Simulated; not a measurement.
# Grüneisen parameters and expansion of SnTe (Fm-3m), part 2 of 3

Which modes of SnTe drive its thermal expansion?

DFT LDA, scalar-relativistic, plane waves, PAW; PAW set soft_1.

So far. Step 2 (A first coarse run): The start is under -1.5 GPa at this level and looks like an insulator or semiconductor on this mesh. Step 4 (Relaxing to small residual forces and stress): The residual pressure is -5.8e-5 GPa, small enough for phonons.

The database entry behind the starting cell differs from later determinations by our own check (about 0.3 % short), so it need not match the best structure at ambient conditions.

In doubt: the program warns that the response may not be converged on this k-mesh (steps 5, 7), which bears on dielectric and field responses.

## 5. Phonons, occupations Gaussian, smearing width 0.01 eV

The same q-mesh and k-mesh are kept at every volume, so that much of their error can cancel in the differences.

input.yaml reads:

```yaml
crystal:
  lattice:
    - [0.0, 3.1178452154, 3.1178452154]
    - [3.1178452154, 0.0, 3.1178452154]
    - [3.1178452154, 3.1178452154, 0.0]
  atoms:
    - { symbol: Sn, position: [0.0, 0.0, 0.0] }
    - { symbol: Te, position: [0.5, 0.5, 0.5] }
kpoints:
  mp_grid: { grid: [12, 12, 12] }
hamiltonian:
  xc: lda
  pseudopotentials: { kind: paw, paw: { folder: soft_1 }, xc_functional: pbe }
scf:
  occupations: { method: gaussian, width: 0.01 }
  lower_state_search: "off"
output:
  eigenvalues: true
phonons:
  method: dfpt
  qmesh: [4, 4, 4]
  temperatures: { t_max: 1000, t_step: 50 }
  qpath:
    path:
      - [[0.0, 0.0, 0.0], [0.5, 0.0, 0.5], [0.625, 0.25, 0.625]]
      - [[0.375, 0.375, 0.75], [0.0, 0.0, 0.0], [0.5, 0.5, 0.5], [0.5, 0.25, 0.75], [0.5, 0.0, 0.5]]
    npoints: 10
```

The run is started by

```console
$ dft run input.yaml --threads 8 --pin off --max-ram 16384MiB --backend cpu --events-out ev --progress --plain --runs-dir out
```

Numbers of over 12 decimals in the logs are rounded to 6 here.

The program printed:

```text
[...]
Crystal: 2 atoms, lattice volume = 60.617 Å³
Basis set: ecut = 420 eV, 1243 PW (Γ), exchange–correlation on 60×60×60 points (8 copies of the dense FFT grid, shifted against one another)
Bands: 19, of which v1, the nominal top of the filled ones, is band 15 counted from 1 (14 counted from 0)
Symmetry: 48 space group operations
k-points: 72 of 1728
[...]
SCF iter   1: F=—  HF=-12707.424188 eV  |F-HF|=—  |Δ(HF+E_count)|=         —  Δρ=1.07e-2  dr2=7.35e-2  ethr=3.10e-3  ⟨swp⟩=7.7  Hψ=8332  notcnv=0
[...]
SCF iter   8: F=-12707.410451 eV  HF=-12707.410451 eV  |F-HF|=7.28e-12  |Δ(HF+E_count)|=  1.82e-11  Δρ=9.53e-8  dr2=7.29e-12  ethr=1.00e-12  ⟨swp⟩=7.5  Hψ=7423  notcnv=0
SCF 1 converged in 8 iterations: F = -12707.410451 eV  dr2 = 7.29e-12
[...]
SCF iter   8: F=-12707.410451 eV  HF=-12707.410451 eV  |F-HF|=3.64e-12  |Δ(HF+E_count)|=  3.64e-12  Δρ=7.55e-9  dr2=2.57e-14  ethr=1.00e-12  ⟨swp⟩=1.1  Hψ=3114  notcnv=0
SCF 2 converged in 8 iterations: F = -12707.410451 eV  dr2 = 2.57e-14
k-points: 163 of 1728 (irreducible under 8 space group operations, time reversal used)
[...]
SCF iter   3: F=-12707.410451 eV  HF=-12707.410451 eV  |F-HF|=5.09e-11  |Δ(HF+E_count)|=  1.06e-10  Δρ=3.02e-7  dr2=4.46e-11  ethr=1.00e-12  ⟨swp⟩=6.9  Hψ=17784  notcnv=0
SCF 3 converged in 3 iterations: F = -12707.410451 eV  dr2 = 4.46e-11
NSCF: frozen V_eff on 163 k-points
[...]
DFPT response loops at Γ: preconditioner auto → Resta (q_TF=auto, 2.426 Å⁻¹)  ε∞=17.4 (no band partly filled); β = 1.00, the filter's whole step (`scf.mixing.beta` (0.50) is not read by the response loops at its default; to damp them type it under 1.00, their step now; it binds the ground state too); Broyden in place of MSR1
k-points: 349 of 4096 (irreducible under 8 space group operations, time reversal used)
[...]
SCF iter   5: F=-12707.410307 eV  HF=-12707.410307 eV  |F-HF|=7.28e-11  |Δ(HF+E_count)|=  6.18e-11  Δρ=2.78e-7  dr2=9.02e-11  ethr=1.00e-12  ⟨swp⟩=7.9  Hψ=34864  notcnv=0
SCF 4 converged in 5 iterations: F = -12707.410307 eV  dr2 = 9.02e-11
[...]
WARN: field response: the 16×16×16 k-mesh looks too coarse for the field response at k = (0.0000, 0.0000, -0.5000), direct gap 0.198 eV: take ε∞, Z* and everything formed from them as unconverged in the mesh. The response there varies over an interband length of 24.28 Å as this mesh's differences read it, which a coarse mesh reads short; the mesh's real-space period, 70.5 Å, is under 14 times that, 339.9 Å: inside a basis, on 14×14×14 points, no mesh in reach settles the response, and the basis was left for a k-mesh; the unit cell's calculation goes to no denser one, since its bounds end there (phonons.dielectric has them); [rest of the remark cut]
[...]
WARN: eigensolver did not converge in 4 slots of this pass, the one above among them; of largest residual over every band (k=6): 1 band(s) unlocked (lowest unlocked band 18, counted from 0; max residual 3.32e-5 eV among the unlocked bands, 3.32e-5 eV over every band); of lowest unlocked band (k=6): band 18
[...]
SCF converged after 8 iterations
Free energy (F): -12707.410451 eV
[...]
Internal energy: -12707.410451 eV  (E = F + TS)
E sigma→0 (E₀):  -12707.410451 eV
Fermi energy:    9.876847 eV
[...]
--- Band table (eV; the first three rows and the last of 72) ---
  k-point 0: bands = [... 11 lower, 5.1288, 7.6497, 7.6497, 7.6497, 13.2091, 13.2091, 13.2091, 14.6324]
  k-point 1: bands = [... 11 lower, 4.7537, 7.6601, 7.6601, 7.9243, 12.8618, 12.8618, 12.8751, 14.5520]
  k-point 2: bands = [... 11 lower, 3.9457, 7.6953, 7.6953, 8.4343, 12.1447, 12.1447, 12.1860, 14.5775]
  k-point 71: bands = [... 11 lower, 2.2951, 4.8490, 4.8490, 9.0360, 10.6562, 14.4889, 14.4889, 16.0013]
--- Phonons (Γ-DFPT): 2 representative perturbations + reference (Σ response iterations 6) ---
  ASR residual: 1.067e-4 → 0.000e0 eV/Å²; symmetrization residual: 1.160e-5 eV/Å²
  ASR residual per site (eV/Å²): 2.12e-5 1.07e-4
  Γ frequencies (cm⁻¹): 0.00 0.00 0.00 28.68 28.68 28.68
  Unit cell's response to a homogeneous field, on a k mesh of 16×16×16: 1 representative field direction (Σ response iterations 10)
  ε∞ (high-frequency dielectric tensor):
       93.980045     0.000000     0.000000
        0.000000    93.980045    -0.000000
        0.000000    -0.000000    93.980045
  ε⁰ (static dielectric tensor): not given — the deck does not say what the cell's rigid motions are, and on a molecule in a box or a wire the rigid rotations would enter the sum over the modes at Γ. For a crystal or a slab, whose only rigid motions are the translations, set phonons.rigid_motions: translations.
  Born effective charges Z* (e; rows j = field, columns β = displacement):
    site 0:
         8.37826    0.00000   -0.00000
        -0.00000    8.37826   -0.00000
         0.00000   -0.00000    8.37826
    site 1:
        -8.37826   -0.00000    0.00000
         0.00000   -8.37826    0.00000
        -0.00000    0.00000   -8.37826
  Z* charge neutrality: 1.194e-5 e pre-enforcement
  k-mesh period / interband length: 70.5 Å / 24.28 Å = 2.91 at k = (0.0000, 0.0000, -0.5000), direct gap 0.198 eV — UNDER 14: by this measure the k-mesh is too coarse for the response
  optical modes at Γ without the LO–TO term, one row a degenerate level:
      ω (cm⁻¹)  modes    IR ((D/Å)²/amu)
         28.68      3            79.0015
  optical modes at Γ + LO–TO along q̂ = [1.0000, 0.0000, 0.0000]:
      ω (cm⁻¹)  modes    IR ((D/Å)²/amu)
         28.68      2            52.6677
        103.35      1            26.3338
  optical modes at Γ + LO–TO along q̂ = [0.0000, 1.0000, 0.0000]:
      ω (cm⁻¹)  modes    IR ((D/Å)²/amu)
         28.68      2            52.6677
        103.35      1            26.3338
  optical modes at Γ + LO–TO along q̂ = [0.0000, 0.0000, 1.0000]:
      ω (cm⁻¹)  modes    IR ((D/Å)²/amu)
         28.68      2            52.6677
        103.35      1            26.3338
--- Phonons (arbitrary-q DFPT): 8 irreducible q on the 4×4×4 mesh ---
  q = [0.0000, 0.0000, 0.0000] (star 1, of the zone-centre solve; hermiticity 1.25e-4, symmetrization 1.68e-10): -0.00 0.00 0.00 28.68 28.68 28.68
  q = [0.0000, 0.0000, 0.2500] (star 8, 2 solved perturbations on 936 of 1728 k-point pairs; hermiticity 1.31e-6, symmetrization 8.50e-12): 50.66 50.66 67.53 101.82 101.82 135.43
[...]
q = [0.0000, 0.2500, 0.2500] (star 6, 4 solved perturbations in 1608 linear systems a pass and spin channel, the states on 510 of 1728 k-point pairs; hermiticity 8.33e-6, symmetrization 1.67e-12): 29.85 29.85 76.11 76.11 92.32 106.64
[...]
sum rule: each row above includes the acoustic sum rule's correction from the zone centre's row sums; it moved no ω² by more than (0.48 cm⁻¹)²
  mesh force constants: q→R imaginary residual 2.12e-18; ASR residual 1.067e-4 → 0.000e0 eV/Å²; symmetrization residual 2.220e-15 eV/Å²
  interpolated dispersion: 63 rows × 6 modes
  density of states and harmonic sums: on the 20×20×20 q-mesh, interpolated from the force constants of a 4×4×4 supercell (with the dipole–dipole term)
  largest difference from the sums on the solved wave vectors: F 9.24e-3 eV, S 1.32e-5 and C_V 4.00e-6 eV/K
  zero-point energy: 0.030402 eV/cell   skipped modes (ω ≤ 0): 3   left out of the sums: 6.25e-5 of the cell's modes: C_V's classical limit lies that fraction below 3 k_B per atom; for a crystal, a wire or a layer, F and S can be off by more, and a phonons.interpolated_qmesh denser along its periods is the remedy for the sampling
```

The job ended after 4.3 min (8 threads of Arm Neoverse V1, shared host; peak memory 4.4 GiB; 33 min of CPU time).

Numbers from this step:

| Item | Value |
| --- | --- |
| Γ frequencies | 0, 0, 0, 28.68, 28.68, 28.68 cm⁻¹ (negative: imaginary) |
| lowest frequency on the path | 0 cm⁻¹ |
| zero-point energy | 0.03040 eV/cell |
| point group | m-3m |
| highest frequency | 138.8 cm⁻¹ |
| Debye temperature from the second moment | 159 K |

LO-TO term included. Phonon branches along the path, in cm⁻¹:

| point | branch 1 | branch 2 | branch 3 | branch 4 | branch 5 | branch 6 |
| --- | --- | --- | --- | --- | --- | --- |
| Γ | 0 | 0 | 0 | 29 | 29 | 103 |
| halfway | 30 | 30 | 76 | 76 | 92 | 107 |
| X | 35 | 35 | 48 | 81 | 81 | 84 |
| halfway | 40 | 48 | 51 | 84 | 86 | 94 |
| U | 53 | 54 | 68 | 83 | 95 | 115 |
| jump to K | 53 | 54 | 68 | 83 | 95 | 115 |
| halfway | 36 | 67 | 84 | 89 | 104 | 128 |
| Γ | 0 | 0 | 0 | 29 | 29 | 103 |
| halfway | 51 | 51 | 68 | 102 | 102 | 135 |
| L | 81 | 81 | 103 | 103 | 110 | 126 |
| halfway | 60 | 65 | 87 | 96 | 106 | 119 |
| W | 46 | 46 | 86 | 86 | 92 | 101 |
| halfway | 42 | 51 | 59 | 84 | 87 | 101 |
| X | 35 | 35 | 48 | 81 | 81 | 84 |

The phonon branches as a text plot (rows in cm⁻¹):

```
    136 |                                   ****
    130 |                       **         *    *
    124 |   *                     **             *****
    118 |  * **            **  *    *     *           *
    113 |                **  **          *             *
    107 | *    *             **      *  *    ************   **
    101 |*      **      *   ******    **    *    *****  ****
     95 |         **   * ****  *               *   ** ** **   *
     90 |      **   *   *      ** **       *  *      ** *  ***
     84 |            ********** **               **    **********
     78 |    ********      * **   **      *  *  * ***
     72 |    **  *          *  * *             *    **      *
     66 |   *            **     *   *       * *      **      *
     61 |   *              *        *        *        **
     55 |  *      **    ****     ***     * *           **
     49 |           **** *  *               *           *********
     43 |  *            *    **   ** *    **               ***
     38 | *     ***** **       **   **  *                     ***
     32 |      *     *           *  *    **
     26 |*  ***                   **  **
     20 | **                        **   *
     14 |                            *  *
      9 | *
      3 |*                            **
         Γ           X  U|K            Γ         L        W     X
```

Tetrahedra on 20 20 20, mean over bins of 2 cm⁻¹. Phonon density of states against wavenumber; read off at these points:

| wavenumber (cm⁻¹) | phonon density of states (1/cm⁻¹/cell) |
| --- | --- |
| 1.0 | 0 |
| 5.0 | 5.0e-5 |
| 9.0 | 1.8e-4 |
| 13.0 | 7.4e-4 |
| 15.0 | 9.2e-4 |
| 19.0 | 0.00191 |
| 23.0 | 0.00359 |
| 27.0 | 0.00757 |
| 31.0 | 0.0126 |
| 35.0 | 0.0193 |
| 39.0 | 0.0364 |
| 43.0 | 0.0492 |
| 45.0 | 0.0599 |
| 49.0 | 0.0718 |
| 51.0 | 0.0819 |
| 53.0 | 0.0790 |
| 57.0 | 0.0543 |
| 61.0 | 0.0476 |
| 65.0 | 0.0457 |
| 69.0 | 0.0461 |
| 71.0 | 0.0471 |
| 75.0 | 0.0524 |
| 79.0 | 0.0611 |
| 83.0 | 0.0973 |
| 85.0 | 0.113 |
| 87.0 | 0.113 |
| 91.0 | 0.0857 |
| 95.0 | 0.0826 |
| 97.0 | 0.0892 |
| 101.0 | 0.101 |
| 103.0 | 0.117 |
| 105.0 | 0.106 |
| 109.0 | 0.0418 |
| 113.0 | 0.0297 |
| 117.0 | 0.0375 |
| 119.0 | 0.0389 |
| 121.0 | 0.0350 |
| 125.0 | 0.0338 |
| 127.0 | 0.0341 |
| 131.0 | 0.0166 |
| 135.0 | 0.00743 |
| 139.0 | 1.9e-4 |

Harmonic. Thermo, by row:

| T (K) | F_vib (meV/atom) | S (J/mol-atom/K) | C_V (J/mol-atom/K) |
| --- | --- | --- | --- |
| 0 | 15.2 | 0 | 0 |
| 50 | 13.38 | 10.37 | 15.99 |
| 100 | 4.29 | 23.86 | 22.07 |
| 150 | -10.63 | 33.16 | 23.6 |
| 200 | -29.67 | 40.04 | 24.17 |
| 250 | -51.87 | 45.47 | 24.44 |
| 300 | -76.63 | 49.94 | 24.59 |
| 350 | -103.5 | 53.73 | 24.69 |
| 400 | -132.2 | 57.03 | 24.75 |
| 450 | -162.6 | 59.95 | 24.79 |
| 500 | -194.3 | 62.57 | 24.82 |
| 550 | -227.4 | 64.93 | 24.84 |
| 600 | -261.6 | 67.09 | 24.85 |
| 650 | -296.9 | 69.08 | 24.87 |
| 700 | -333.1 | 70.93 | 24.88 |
| 750 | -370.4 | 72.64 | 24.89 |
| 800 | -408.4 | 74.25 | 24.89 |
| 850 | -447.3 | 75.76 | 24.9 |
| 900 | -486.9 | 77.18 | 24.9 |
| 950 | -527.3 | 78.53 | 24.91 |
| 1000 | -568.3 | 79.81 | 24.91 |

The modes has structure finer than the step of the table below, so its rows give means over 5 cm⁻¹, whole bins alone (the curve runs from -10 to 153 cm⁻¹). Peaks (cm⁻¹: height): Sn 51.5: 0.0543, 85.3: 0.0396, 118.1: 0.0255; Te 85.3: 0.0681, 102.7: 0.0881.

Phonopy on the run's constants, 15x15x15 mesh, Gaussian sigma 2.0 cm⁻¹. Table of modes by wavenumber; means over each step; values in 1/cm⁻¹/cell:

| wavenumber (cm⁻¹) | Sn | Te |
| --- | --- | --- |
| -5 | 8.1e-6 | 8.1e-6 |
| 0 | 6.5e-5 | 7.2e-5 |
| 5 | 9.0e-6 | 9.7e-6 |
| 10 | 1.2e-4 | 8.0e-5 |
| 15 | 8.2e-4 | 5.5e-4 |
| 20 | 0.00138 | 9.1e-4 |
| 25 | 0.00398 | 0.00232 |
| 30 | 0.00748 | 0.00431 |
| 35 | 0.0139 | 0.00771 |
| 40 | 0.0260 | 0.0138 |
| 45 | 0.0387 | 0.0201 |
| 50 | 0.0511 | 0.0224 |
| 55 | 0.0452 | 0.0189 |
| 60 | 0.0342 | 0.0155 |
| 65 | 0.0311 | 0.0150 |
| 70 | 0.0316 | 0.0146 |
| 75 | 0.0340 | 0.0191 |
| 80 | 0.0358 | 0.0368 |
| 85 | 0.0384 | 0.0637 |
| 90 | 0.0333 | 0.0599 |
| 95 | 0.0246 | 0.0601 |
| 100 | 0.0215 | 0.0788 |
| 105 | 0.0196 | 0.0732 |
| 110 | 0.0187 | 0.0278 |
| 115 | 0.0219 | 0.0112 |
| 120 | 0.0245 | 0.0120 |
| 125 | 0.0221 | 0.0101 |
| 130 | 0.0141 | 0.00752 |
| 135 | 0.00505 | 0.00314 |
| 140 | 8.6e-4 | 5.5e-4 |
| 145 | 1.3e-5 | 7.4e-6 |
| 150 | 0 | 0 |

Born charge (rows field, columns displacement) (e), principal values of the symmetric part by kind of site:

| atom | atoms with these values | low | middle | high | mean |
| --- | --- | --- | --- | --- | --- |
| Sn1 | 1 | 8.38 | 8.38 | 8.38 | 8.38 |
| Te2 | 1 | -8.38 | -8.38 | -8.38 | -8.38 |

In full for Te2:

```
-8.38  0.00  0.00
 0.00 -8.38  0.00
 0.00  0.00 -8.38
```

ε∞:

```
93.98  0.00  0.00
 0.00 93.98  0.00
 0.00  0.00 93.98
```

No LO-TO term. The modes at Γ (shares of kinetic energy by element, %):

| mode | frequency (cm⁻¹) | symmetry | Sn % | Te % |
| --- | --- | --- | --- | --- |
| 1 | 0.0 | T1u | 48 | 52 |
| 2 | 0.0 | T1u | 48 | 52 |
| 3 | 0.0 | T1u | 48 | 52 |
| 4 | 28.7 | T1u | 52 | 48 |
| 5 | 28.7 | T1u | 52 | 48 |
| 6 | 28.7 | T1u | 52 | 48 |

Displacements in mode 4 (28.7 cm⁻¹), the largest set to 1:
```
Sn1 -0.13 -0.08  1.00
Te2  0.12  0.07 -0.93
```

No mode is imaginary beyond numerical noise at the solved wavevectors.

## 6. A cell at another volume, V/V0 1.015

Symmetry fixes every atom, so a single point at the scaled cell gives the energy and pressure of this member.

The cell differs from the one that the last finished run ended in (a 4.409 → 4.431 Å, b 4.409 → 4.431 Å, c 4.409 → 4.431 Å).

input.yaml, the sections that differ from step 5:

```yaml
crystal:
  lattice:
    - [0.0, 3.1333571385, 3.1333571385]
    - [3.1333571385, 0.0, 3.1333571385]
    - [3.1333571385, 3.1333571385, 0.0]
  atoms:
    - { symbol: Sn, position: [0.0, 0.0, 0.0] }
    - { symbol: Te, position: [0.5, 0.5, 0.5] }
output:
  forces: true
  stress: true
  eigenvalues: true
# kpoints, hamiltonian, scf: as in step 5
# phonons: removed
```

The program printed:

```text
[...]
Crystal: 2 atoms, lattice volume = 61.526 Å³
Basis set: ecut = 420 eV, 1243 PW (Γ)
Bands: 19, of which v1, the nominal top of the filled ones, is band 15 counted from 1 (14 counted from 0)
Symmetry: 48 space group operations
[...]
k-points: 72 of 1728
[...]
SCF iter   1: F=—  HF=-12707.423180 eV  |F-HF|=—  |Δ(HF+E_count)|=         —  Δρ=1.06e-2  dr2=7.59e-2  ethr=3.10e-3  ⟨swp⟩=7.7  Hψ=8273  notcnv=0
[...]
SCF iter   6: F=-12707.408351 eV  HF=-12707.408351 eV  |F-HF|=3.77e-8  |Δ(HF+E_count)|=   1.91e-7  Δρ=6.92e-6  dr2=2.45e-8  ethr=3.33e-10  ⟨swp⟩=6.6  Hψ=6764  notcnv=0
SCF 1 converged in 6 iterations: F = -12707.408351 eV  dr2 = 2.45e-8
[...]
SCF converged after 6 iterations
Free energy (F): -12707.408351 eV
[...]
Internal energy: -12707.408351 eV  (E = F + TS)
E sigma→0 (E₀):  -12707.408351 eV
Fermi energy:    9.631783 eV
[...]
--- Stress (GPa, compression-positive) ---
       -0.728748       0.000000      -0.000000
       -0.000000      -0.728748      -0.000000
        0.000000       0.000000      -0.728748
  P = ⅓ Tr σ = -0.7287 GPa (-7.287 kbar)
--- Band table (eV; the first three rows and the last of 72) ---
  k-point 0: bands = [... 11 lower, 4.8366, 7.4592, 7.4592, 7.4592, 12.9453, 12.9453, 12.9453, 14.4256]
  k-point 1: bands = [... 11 lower, 4.4847, 7.4696, 7.4696, 7.7138, 12.6070, 12.6070, 12.6168, 14.3461]
  k-point 2: bands = [... 11 lower, 3.7121, 7.5046, 7.5046, 8.1991, 11.9044, 11.9044, 11.9346, 14.3694]
  k-point 71: bands = [... 11 lower, 2.1144, 4.7125, 4.7125, 8.8034, 10.4239, 14.2532, 14.2532, 15.7019]
```

Wall time 1.4 s (8 threads); peak memory 0.42 GiB; 5.6 s of CPU time.

Numbers from this step:

* pressure: -0.7287 GPa
* gap on the k-mesh: 0.1544 eV
* volume per atom: 30.76 Å³/atom

The run ends at a pressure of -0.73 GPa.

## 7. Lattice dynamics at this volume, occupations Gaussian, smearing width 0.01 eV

The same q-mesh and k-mesh are kept at every volume, so that much of their error can cancel in the differences.

Edit input.yaml of step 6 so:

```diff
@@ -17,4 +17,11 @@
 output:
-  forces: true
-  stress: true
   eigenvalues: true
+phonons:
+  method: dfpt
+  qmesh: [4, 4, 4]
+  temperatures: { t_max: 1000, t_step: 50 }
+  qpath:
+    path:
+      - [[0.0, 0.0, 0.0], [0.5, 0.0, 0.5], [0.625, 0.25, 0.625]]
+      - [[0.375, 0.375, 0.75], [0.0, 0.0, 0.0], [0.5, 0.5, 0.5], [0.5, 0.25, 0.75], [0.5, 0.0, 0.5]]
+    npoints: 10
```

The program printed:

```text
[...]
Crystal: 2 atoms, lattice volume = 61.526 Å³
Basis set: ecut = 420 eV, 1243 PW (Γ), exchange–correlation on 60×60×60 points (8 copies of the dense FFT grid, shifted against one another)
Bands: 19, of which v1, the nominal top of the filled ones, is band 15 counted from 1 (14 counted from 0)
Symmetry: 48 space group operations
k-points: 72 of 1728
[...]
optical modes at Γ + LO–TO along q̂ = [0.0000, 1.0000, 0.0000]:
      ω (cm⁻¹)  modes    IR ((D/Å)²/amu)
          8.02      2            53.0029
         98.29      1            26.5015
  optical modes at Γ + LO–TO along q̂ = [0.0000, 0.0000, 1.0000]:
      ω (cm⁻¹)  modes    IR ((D/Å)²/amu)
          8.02      2            53.0029
         98.29      1            26.5015
--- Phonons (arbitrary-q DFPT): 8 irreducible q on the 4×4×4 mesh ---
[...]
interpolated dispersion: 63 rows × 6 modes
[...]
[key lines of the parts left out:]
SCF converged after 8 iterations
Free energy (F): -12707.408352 eV
Fermi energy:    9.631740 eV
```

It took 4.3 min on 8 threads; peak memory 4.4 GiB.

LO-TO term included. The phonon branches at the labelled points (cm⁻¹):

| point | branch 1 | branch 2 | branch 3 | branch 4 | branch 5 | branch 6 |
| --- | --- | --- | --- | --- | --- | --- |
| Γ | 0 | 0 | 0 | 8 | 8 | 98 |
| halfway | 30 | 30 | 70 | 70 | 89 | 105 |
| X | 34 | 34 | 46 | 75 | 75 | 78 |
| halfway | 40 | 47 | 50 | 78 | 81 | 89 |
| U | 51 | 54 | 67 | 77 | 91 | 111 |
| jump to K | 51 | 54 | 67 | 77 | 91 | 111 |
| halfway | 36 | 64 | 82 | 84 | 101 | 126 |
| Γ | 0 | 0 | 0 | 8 | 8 | 98 |
| halfway | 49 | 49 | 66 | 98 | 98 | 132 |
| L | 78 | 78 | 100 | 100 | 107 | 123 |
| halfway | 59 | 64 | 84 | 93 | 104 | 116 |
| W | 46 | 46 | 80 | 80 | 90 | 99 |
| halfway | 42 | 50 | 58 | 78 | 81 | 97 |
| X | 34 | 34 | 46 | 75 | 75 | 78 |

The phonon branches as a text plot (rows in cm⁻¹):

```
    133 |                                   ****
    127 |                       **         *    *
    122 |   *                     **             *****
    116 |    **            **  *          *           *
    110 |  *              *  **     *    *             *
    105 | *    *         *   **      *       ************   *
     99 |*      *       *    ****     ***   *    ****   **** *
     93 |        *        ***  * *             *   * **  *    *
     88 |      ** **   ***                 *        ** ** **
     82 |           *  *       *****          *       **********
     76 |    **     ***********              *  *****      ******
     71 |    *******        *  * ***      *    *    **      *
     65 |                **     *           * *      **      *
     59 |   *     **       *        *        *        **
     54 |               ****     ****      *           **     *
     48 |  *        **** *  *            *  *           *********
     42 |  *            *    **   **      **                ***
     37 |       ********       **   *                          **
     31 |      *                 *** *   **
     25 | * ***                     *   *
     20 | **                        **   *
     14 |                            *  *
      8 |**                           ***
      3 |*                            **
         Γ           X  U|K            Γ         L        W     X
```

No mode is imaginary beyond numerical noise at the solved wavevectors.

(Part 2 of 3 ends here.)

[Logs are printed without paths, hosts, clocks, repeated set-up lines and the standing remarks that a program may print on its own settings, such as how far it seeks lower states.]

[Hosts, paths, dates, database ids (printed as entryN), source tags and the programs' standing remarks are cut or masked in the printed files.]

[A step with changed settings may run another functional than the one named; its input shows which.]

[Of the runs on displaced cells, only some may be shown.]
